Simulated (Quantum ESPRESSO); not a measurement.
# AlN, zinc blende or diamond type, strained in the (001) plane, stepped through biaxial strain in the plane, part 2 of 6

What law, if any, do the results for AlN, zinc blende or diamond type, strained in the (001) plane follow against biaxial strain in the plane?

Quantum ESPRESSO 7.5; plane-wave DFT, PBE, GBRV ultrasoft pseudopotentials.

So far. Step 2 (Relaxing cell and ions of the reference):  The last row is no step: it is a fresh SCF in the final cell with a new plane-wave basis, -0 meV from the row before.

The structure was built from a prototype and need not be the compound's stable phase.

## (3) Relaxing cell and ions, -4 %

What the set-up leaves free in this member is relaxed.

The input, m0.relax.in:

```
&control
  prefix = 'm0.relax'
  outdir = './out'
  pseudo_dir = './pseudo'
  nstep = 40
  forc_conv_thr = 0.001
  calculation = 'vc-relax'
/
&system
  ibrav = 0
  nat = 4
  ntyp = 2
  ecutwfc = 50
  ecutrho = 250
  occupations = 'fixed'
/
&electrons
  conv_thr = 1e-10
  mixing_beta = 0.6
  electron_maxstep = 120
/
&ions
/
&cell
  cell_dofree = 'z'
  press_conv_thr = 0.3
/
ATOMIC_SPECIES
  Al  26.9815  al_pbe_v1.uspp.F.UPF
  N   14.0070  n_pbe_v1.2.uspp.F.UPF
CELL_PARAMETERS angstrom
  2.99074671936000 0.00000000000000 0.00000000000000
  0.00000000000000 2.99074671936000 0.00000000000000
  0.00000000000000 0.00000000000000 4.40578175600000
ATOMIC_POSITIONS crystal
  Al  0.000000000000 0.000000000000 0.000000000000
  N   0.500000000000 0.000000000000 0.250000042900
  Al  0.500000000000 0.500000000000 0.500000000000
  N   0.000000000000 0.500000000000 0.749999957100
K_POINTS automatic
  8 8 6 0 0 0
```

On the command line:

```
$ OMP_NUM_THREADS=1 mpirun -n 4 pw.x -nk 4 -in m0.relax.in > m0.relax.out
```

Log:

```text
[banner, memory and clock lines left out]
Program PWSCF v.7.5 starts
[citation notice left out]

[...]
Message from routine setup:
[...]
bravais-lattice index     =            0
     lattice parameter (alat)  =       5.6517  a.u.
     unit-cell volume          =     265.9371 (a.u.)^3
     number of atoms/cell      =            4
     number of atomic types    =            2
     number of electrons       =        16.00
     number of Kohn-Sham states=            8
     kinetic-energy cutoff     =      50.0000  Ry
     charge density cutoff     =     250.0000  Ry
     scf convergence threshold =      1.0E-10
     mixing beta               =       0.6000
     number of iterations used =            8  plain     mixing
     energy convergence thresh.=      1.0E-04
     force convergence thresh. =      1.0E-03
     press convergence thresh. =      3.0E-01
     Exchange-correlation= SLA  PW   PBE  PBE
                           (   1   4   3   4   0   0   0)
     nstep                     =           40

[...]
PseudoPot. # 1 for Al read from file:
     ./pseudo/al_pbe_v1.uspp.F.UPF
     Pseudo is Ultrasoft + core correction, Zval =  3.0
     Generated by new atomic code, or converted to UPF format
     Using radial grid of  893 points,  3 beta functions with:
                l(1) =   0
                l(2) =   1
                l(3) =   2
     Q(r) pseudized with  8 coefficients,  rinner =    0.900   0.900   0.900
                                                       0.900   0.900

     PseudoPot. # 2 for N  read from file:
     ./pseudo/n_pbe_v1.2.uspp.F.UPF
     Pseudo is Ultrasoft + core correction, Zval =  5.0
     Generated by new atomic code, or converted to UPF format
     Using radial grid of  729 points,  4 beta functions with:
                l(1) =   0
                l(2) =   0
                l(3) =   1
                l(4) =   1
     Q(r) pseudized with  8 coefficients,  rinner =    0.900   0.900   0.900

     atomic species   valence    mass     pseudopotential
     Al                3.00    26.98150     Al( 1.00)
     N                 5.00    14.00700     N ( 1.00)

      8 Sym. Ops. (no inversion) found

[...]
number of k points=    60
[...]
Dense  grid:    17713 G-vectors     FFT dimensions: (  30,  30,  45)

     Smooth grid:    12685 G-vectors     FFT dimensions: (  25,  25,  40)

     Initial potential from superposition of free atoms

     starting charge      15.9951, renormalised to      16.0000
     Starting wfcs are   16 randomized atomic wfcs

     per-process dynamical memory:    20.1 Mb

     Self-consistent Calculation

     iteration #  1     ecut=    50.00 Ry     beta= 0.60
     Davidson diagonalization with overlap
     ethr =  1.00E-02,  avg # of iterations =  2.0

     total energy              =     -53.62536514 Ry
     estimated scf accuracy    <       1.25048126 Ry

     iteration #  2     ecut=    50.00 Ry     beta= 0.60
[...]
total energy              =     -54.04571234 Ry
     estimated scf accuracy    <       0.31514168 Ry

     iteration #  3     ecut=    50.00 Ry     beta= 0.60
[...]
total energy              =     -54.07455653 Ry
     estimated scf accuracy    <       0.01341533 Ry

     iteration #  4     ecut=    50.00 Ry     beta= 0.60
[...]
total energy              =     -54.07982996 Ry
     estimated scf accuracy    <       0.01210199 Ry

     iteration #  5     ecut=    50.00 Ry     beta= 0.60
[...]
total energy              =     -54.08058987 Ry
     estimated scf accuracy    <       0.00122532 Ry

     iteration #  6     ecut=    50.00 Ry     beta= 0.60
[...]
total energy              =     -54.08080809 Ry
     estimated scf accuracy    <       0.00009609 Ry

[...]
iteration # 15     ecut=    50.00 Ry     beta= 0.60
[...]
total energy              =     -54.08084882 Ry
     estimated scf accuracy    <          1.5E-09 Ry

     iteration # 16     ecut=    50.00 Ry     beta= 0.60
[...]
total energy              =     -54.08084882 Ry
     estimated scf accuracy    <          9.2E-10 Ry

     iteration # 17     ecut=    50.00 Ry     beta= 0.60
[...]
total energy              =     -54.08084882 Ry
     estimated scf accuracy    <          2.8E-10 Ry

     iteration # 18     ecut=    50.00 Ry     beta= 0.60
[...]
End of self-consistent calculation

          k = 0.0000 0.0000 0.0000 (  1563 PWs)   bands (ev):

    -7.8166  -5.0036   2.1768   5.9169   5.9169   7.4415   7.6309   7.6309

          k = 0.0000 0.0000 0.1131 (  1563 PWs)   bands (ev):

    -7.6783  -5.2789   2.5180   6.0130   6.0130   6.8883   7.4914   7.4914

[...]
highest occupied level (ev):     7.6400

!    total energy              =     -54.08084882 Ry
     estimated scf accuracy    <          1.9E-11 Ry

     The total energy is the sum of the following terms:
     one-electron contribution =      -0.78154527 Ry
     hartree contribution      =      11.09138147 Ry
     xc contribution           =     -19.96228824 Ry
     ewald contribution        =     -44.42839679 Ry

     convergence has been achieved in  18 iterations

     Forces acting on atoms (cartesian axes, Ry/au):

     atom    1 type  1   force =     0.00000000    0.00000000    0.00000000
     atom    2 type  2   force =     0.00000000    0.00000000   -0.00000001
     atom    3 type  1   force =     0.00000000    0.00000000    0.00000000
     atom    4 type  2   force =     0.00000000    0.00000000    0.00000001

     Total force =     0.000000     Total SCF correction =     0.000000
     SCF correction compared to forces is large: reduce conv_thr to get better values

     Computing stress (Cartesian axis) and pressure

          total   stress  (Ry/bohr**3)                   (kbar)     P=      183.60
   0.00138014   0.00000000   0.00000000          203.03        0.00        0.00
   0.00000000   0.00138014   0.00000000            0.00      203.03        0.00
   0.00000000   0.00000000   0.00098401            0.00        0.00      144.75

     BFGS Geometry Optimization
     Energy error            =      6.3E-03 Ry
     Gradient error          =      5.7E-09 Ry/Bohr
     Cell gradient error     =      1.4E+02 kbar

     number of scf cycles    =   1
     number of bfgs steps    =   0

     enthalpy           new  =     -54.0808488237 Ry

     new trust radius        =       0.0802342475 bohr
     new conv_thr            =            1.0E-10 Ry

     new unit-cell volume =    272.47918 a.u.^3 (    40.37725 Ang^3 )
     density =      3.37135 g/cm^3

CELL_PARAMETERS (angstrom)
   2.990746719   0.000000000   0.000000000
   0.000000000   2.990746719   0.000000000
   0.000000000   0.000000000   4.514165299

ATOMIC_POSITIONS (crystal)
Al               0.0000000000        0.0000000000        0.0000000000
N                0.5000000000        0.0000000000        0.2500000422
Al               0.5000000000        0.5000000000        0.5000000000
N                0.0000000000        0.5000000000        0.7499999578

[...]
NEW-OLD atomic charge density approx. for the potential
     New effective cutoffs (rho, wfc):  249.66   49.98

     per-process dynamical memory:    25.0 Mb

[...]
!    total energy              =     -54.08521386 Ry
[...]
Total force =     0.000001     Total SCF correction =     0.000000
[...]
number of bfgs steps    =   1
[...]
new trust radius        =       0.0444108799 bohr
[...]
!    total energy              =     -54.08587448 Ry
[...]
Total force =     0.000001     Total SCF correction =     0.000000
[...]
number of bfgs steps    =   2
[...]
new trust radius        =       0.0010392915 bohr
[...]
!    total energy              =     -54.08587484 Ry
[...]
Total force =     0.000000     Total SCF correction =     0.000000
[...]
Self-consistent Calculation

     iteration #  1     ecut=    50.00 Ry     beta= 0.60
     Davidson diagonalization with overlap
     ethr =  1.00E-06,  avg # of iterations =  6.8

     total energy              =     -53.64807093 Ry
     estimated scf accuracy    <       1.20865136 Ry

[...]
iteration # 18     ecut=    50.00 Ry     beta= 0.60
[...]
End of self-consistent calculation

          k = 0.0000 0.0000 0.0000 (  1667 PWs)   bands (ev):

    -7.9807  -5.4311   1.6586   5.7797   5.7797   6.9184   7.3088   7.3088

          k = 0.0000 0.0000 0.1089 (  1655 PWs)   bands (ev):

    -7.8547  -5.6787   1.9983   5.8661   5.8661   6.3724   7.1851   7.1851

[...]
highest occupied level (ev):     7.3382

!    total energy              =     -54.08595510 Ry
     estimated scf accuracy    <          9.7E-13 Ry

     The total energy is the sum of the following terms:
     one-electron contribution =      -1.56099669 Ry
     hartree contribution      =      11.22342872 Ry
     xc contribution           =     -19.85224708 Ry
     ewald contribution        =     -43.89614004 Ry

     convergence has been achieved in  18 iterations

     Forces acting on atoms (cartesian axes, Ry/au):

     atom    1 type  1   force =     0.00000000    0.00000000    0.00000000
     atom    2 type  2   force =     0.00000000    0.00000000    0.00000038
     atom    3 type  1   force =     0.00000000    0.00000000    0.00000000
     atom    4 type  2   force =     0.00000000    0.00000000   -0.00000038

     Total force =     0.000001     Total SCF correction =     0.000000

     Computing stress (Cartesian axis) and pressure

          total   stress  (Ry/bohr**3)                   (kbar)     P=       87.02
   0.00088839   0.00000000   0.00000000          130.69        0.00        0.00
   0.00000000   0.00088839   0.00000000            0.00      130.69        0.00
   0.00000000   0.00000000  -0.00000204            0.00        0.00       -0.30

[...]
```

The job ended after 30 s (4 MPI ranks of Intel Xeon at 2.70GHz, shared host; peak memory 0.27 GiB).

Step by step:

| step | energy less that of the first step (eV) | largest force (eV/Å) | volume (Å³) |
| --- | --- | --- | --- |
| 1 | 0.0000 | 0.0000 | 39.41 |
| 2 | -0.0594 | 0.0000 | 40.38 |
| 3 | -0.0684 | 0.0000 | 40.92 |
| 4 | -0.0684 | 0.0000 | 40.93 |
| 5 | -0.0695 | 0.0000 | 40.93 |

| conventional cell, symmetrised | before | after | change |
| --- | --- | --- | --- |
| a (Å) | 2.991 | 2.991 | -0.0 % |
| b (Å) | 2.991 | 2.991 | -0.0 % |
| c (Å) | 4.406 | 4.576 | +3.9 % |
| volume (Å³/atom) | 9.85 | 10.23 | +3.9 % |

 The last row is no step: it is a fresh SCF in the final cell with a new plane-wave basis, -1 meV from the row before.

Numbers from this step:

```
free energy                    : -735.8769 eV
valence top, on the run's zero : 7.338 eV
```

## (4) Ground state, -4 %

The self-consistent run of this member.

The input, m0.scf.in:

```
&control
  prefix = 'm0.scf'
  outdir = './out'
  pseudo_dir = './pseudo'
  calculation = 'scf'
  tprnfor = .true.
/
&system
  ibrav = 0
  nat = 4
  ntyp = 2
  ecutwfc = 40
  ecutrho = 200
  occupations = 'fixed'
  nbnd = 12
/
&electrons
  conv_thr = 1e-09
  mixing_beta = 0.6
  electron_maxstep = 120
/
ATOMIC_SPECIES
  Al  26.9815  al_pbe_v1.uspp.F.UPF
  N   14.0070  n_pbe_v1.2.uspp.F.UPF
CELL_PARAMETERS angstrom
  2.99074671900000 0.00000000000000 0.00000000000000
  0.00000000000000 2.99074671900000 0.00000000000000
  0.00000000000000 0.00000000000000 4.57632127500000
ATOMIC_POSITIONS crystal
  Al  0.000000000000 0.000000000000 0.000000000000
  N   0.500000000000 0.000000000000 0.249999889400
  Al  0.500000000000 0.500000000000 0.500000000000
  N   0.000000000000 0.500000000000 0.750000110600
K_POINTS automatic
  8 8 6 0 0 0
```

On the command line:

```
$ OMP_NUM_THREADS=1 mpirun -n 4 pw.x -nk 4 -in m0.scf.in > m0.scf.out
```

Log:

```text
[banner, memory and clock lines left out]
Program PWSCF v.7.5 starts
[citation notice left out]

[...]
Message from routine setup:
[...]
bravais-lattice index     =            0
     lattice parameter (alat)  =       5.6517  a.u.
     unit-cell volume          =     276.2310 (a.u.)^3
     number of atoms/cell      =            4
     number of atomic types    =            2
     number of electrons       =        16.00
     number of Kohn-Sham states=           12
     kinetic-energy cutoff     =      40.0000  Ry
     charge density cutoff     =     200.0000  Ry
     scf convergence threshold =      1.0E-09
     mixing beta               =       0.6000
     number of iterations used =            8  plain     mixing
     Exchange-correlation= SLA  PW   PBE  PBE
                           (   1   4   3   4   0   0   0)

[...]
PseudoPot. # 1 for Al read from file:
     ./pseudo/al_pbe_v1.uspp.F.UPF
     Pseudo is Ultrasoft + core correction, Zval =  3.0
     Generated by new atomic code, or converted to UPF format
     Using radial grid of  893 points,  3 beta functions with:
                l(1) =   0
                l(2) =   1
                l(3) =   2
     Q(r) pseudized with  8 coefficients,  rinner =    0.900   0.900   0.900
                                                       0.900   0.900

     PseudoPot. # 2 for N  read from file:
     ./pseudo/n_pbe_v1.2.uspp.F.UPF
     Pseudo is Ultrasoft + core correction, Zval =  5.0
     Generated by new atomic code, or converted to UPF format
     Using radial grid of  729 points,  4 beta functions with:
                l(1) =   0
                l(2) =   0
                l(3) =   1
                l(4) =   1
     Q(r) pseudized with  8 coefficients,  rinner =    0.900   0.900   0.900

     atomic species   valence    mass     pseudopotential
     Al                3.00    26.98150     Al( 1.00)
     N                 5.00    14.00700     N ( 1.00)

      8 Sym. Ops. (no inversion) found

[...]
number of k points=    60
[...]
Dense  grid:    13223 G-vectors     FFT dimensions: (  25,  25,  40)

     Smooth grid:     9455 G-vectors     FFT dimensions: (  24,  24,  36)

     Initial potential from superposition of free atoms

     starting charge      15.9951, renormalised to      16.0000
     Starting wfcs are   16 randomized atomic wfcs

     per-process dynamical memory:    16.4 Mb

     Self-consistent Calculation

     iteration #  1     ecut=    40.00 Ry     beta= 0.60
     Davidson diagonalization with overlap
     ethr =  1.00E-02,  avg # of iterations =  3.7

     total energy              =     -53.63859494 Ry
     estimated scf accuracy    <       1.21869507 Ry

     iteration #  2     ecut=    40.00 Ry     beta= 0.60
[...]
total energy              =     -54.02169449 Ry
     estimated scf accuracy    <       0.40635895 Ry

     iteration #  3     ecut=    40.00 Ry     beta= 0.60
[...]
total energy              =     -54.08316383 Ry
     estimated scf accuracy    <       0.00761162 Ry

     iteration #  4     ecut=    40.00 Ry     beta= 0.60
[...]
total energy              =     -54.08523349 Ry
     estimated scf accuracy    <       0.00483715 Ry

     iteration #  5     ecut=    40.00 Ry     beta= 0.60
[...]
total energy              =     -54.08559806 Ry
     estimated scf accuracy    <       0.00035386 Ry

     iteration #  6     ecut=    40.00 Ry     beta= 0.60
[...]
c_bands:  1 eigenvalues not converged
     c_bands:  1 eigenvalues not converged
[...]
total energy              =     -54.08559233 Ry
     estimated scf accuracy    <       0.00007574 Ry

[...]
iteration # 11     ecut=    40.00 Ry     beta= 0.60
[...]
total energy              =     -54.08562048 Ry
     estimated scf accuracy    <          4.3E-09 Ry

     iteration # 12     ecut=    40.00 Ry     beta= 0.60
[...]
total energy              =     -54.08562048 Ry
     estimated scf accuracy    <          7.8E-09 Ry

     iteration # 13     ecut=    40.00 Ry     beta= 0.60
[...]
total energy              =     -54.08562048 Ry
     estimated scf accuracy    <          1.9E-09 Ry

     iteration # 14     ecut=    40.00 Ry     beta= 0.60
[...]
End of self-consistent calculation

          k = 0.0000 0.0000 0.0000 (  1181 PWs)   bands (ev):

    -7.9808  -5.4314   1.6587   5.7801   5.7801   6.9186   7.3089   7.3089
    10.7978  11.4617  16.6087  19.7761

          k = 0.0000 0.0000 0.1089 (  1177 PWs)   bands (ev):

    -7.8549  -5.6789   1.9983   5.8664   5.8664   6.3726   7.1854   7.1854
    11.1204  12.0381  16.7772  19.3496

[...]
highest occupied, lowest unoccupied level (ev):     7.3385   10.3934

!    total energy              =     -54.08562048 Ry
     estimated scf accuracy    <          2.8E-10 Ry

     The total energy is the sum of the following terms:
     one-electron contribution =      -1.56025719 Ry
     hartree contribution      =      11.22290985 Ry
     xc contribution           =     -19.85213307 Ry
     ewald contribution        =     -43.89614006 Ry

     convergence has been achieved in  14 iterations

     Forces acting on atoms (cartesian axes, Ry/au):

     atom    1 type  1   force =     0.00000000    0.00000000    0.00000000
     atom    2 type  2   force =     0.00000000    0.00000000    0.00001102
     atom    3 type  1   force =     0.00000000    0.00000000    0.00000000
     atom    4 type  2   force =     0.00000000    0.00000000   -0.00001102

     Total force =     0.000016     Total SCF correction =     0.000000

[...]
```

Elapsed: 8 s, on 4 MPI ranks; peak memory 0.24 GiB; 30 s of CPU time.

Numbers from this step:

* free energy: -735.8724 eV
* conduction bottom, on the run's zero: 10.39 eV
* gap by band count: 3.055 eV

(Part 2 of 6 ends here.)

[Logs are printed without paths, hosts, clocks, repeated set-up lines and the standing remarks that a program may print on its own settings, such as how far it seeks lower states.]

[Hosts, paths, dates, database ids (printed as entryN), source tags and the programs' standing remarks are cut or masked in the printed files.]

[Maps of the electrostatic potential energy from the unnamed code leave out the sawtooth potential of an applied field or a dipole correction, so their vacuum need not be flat; planar profiles and work functions include it.]
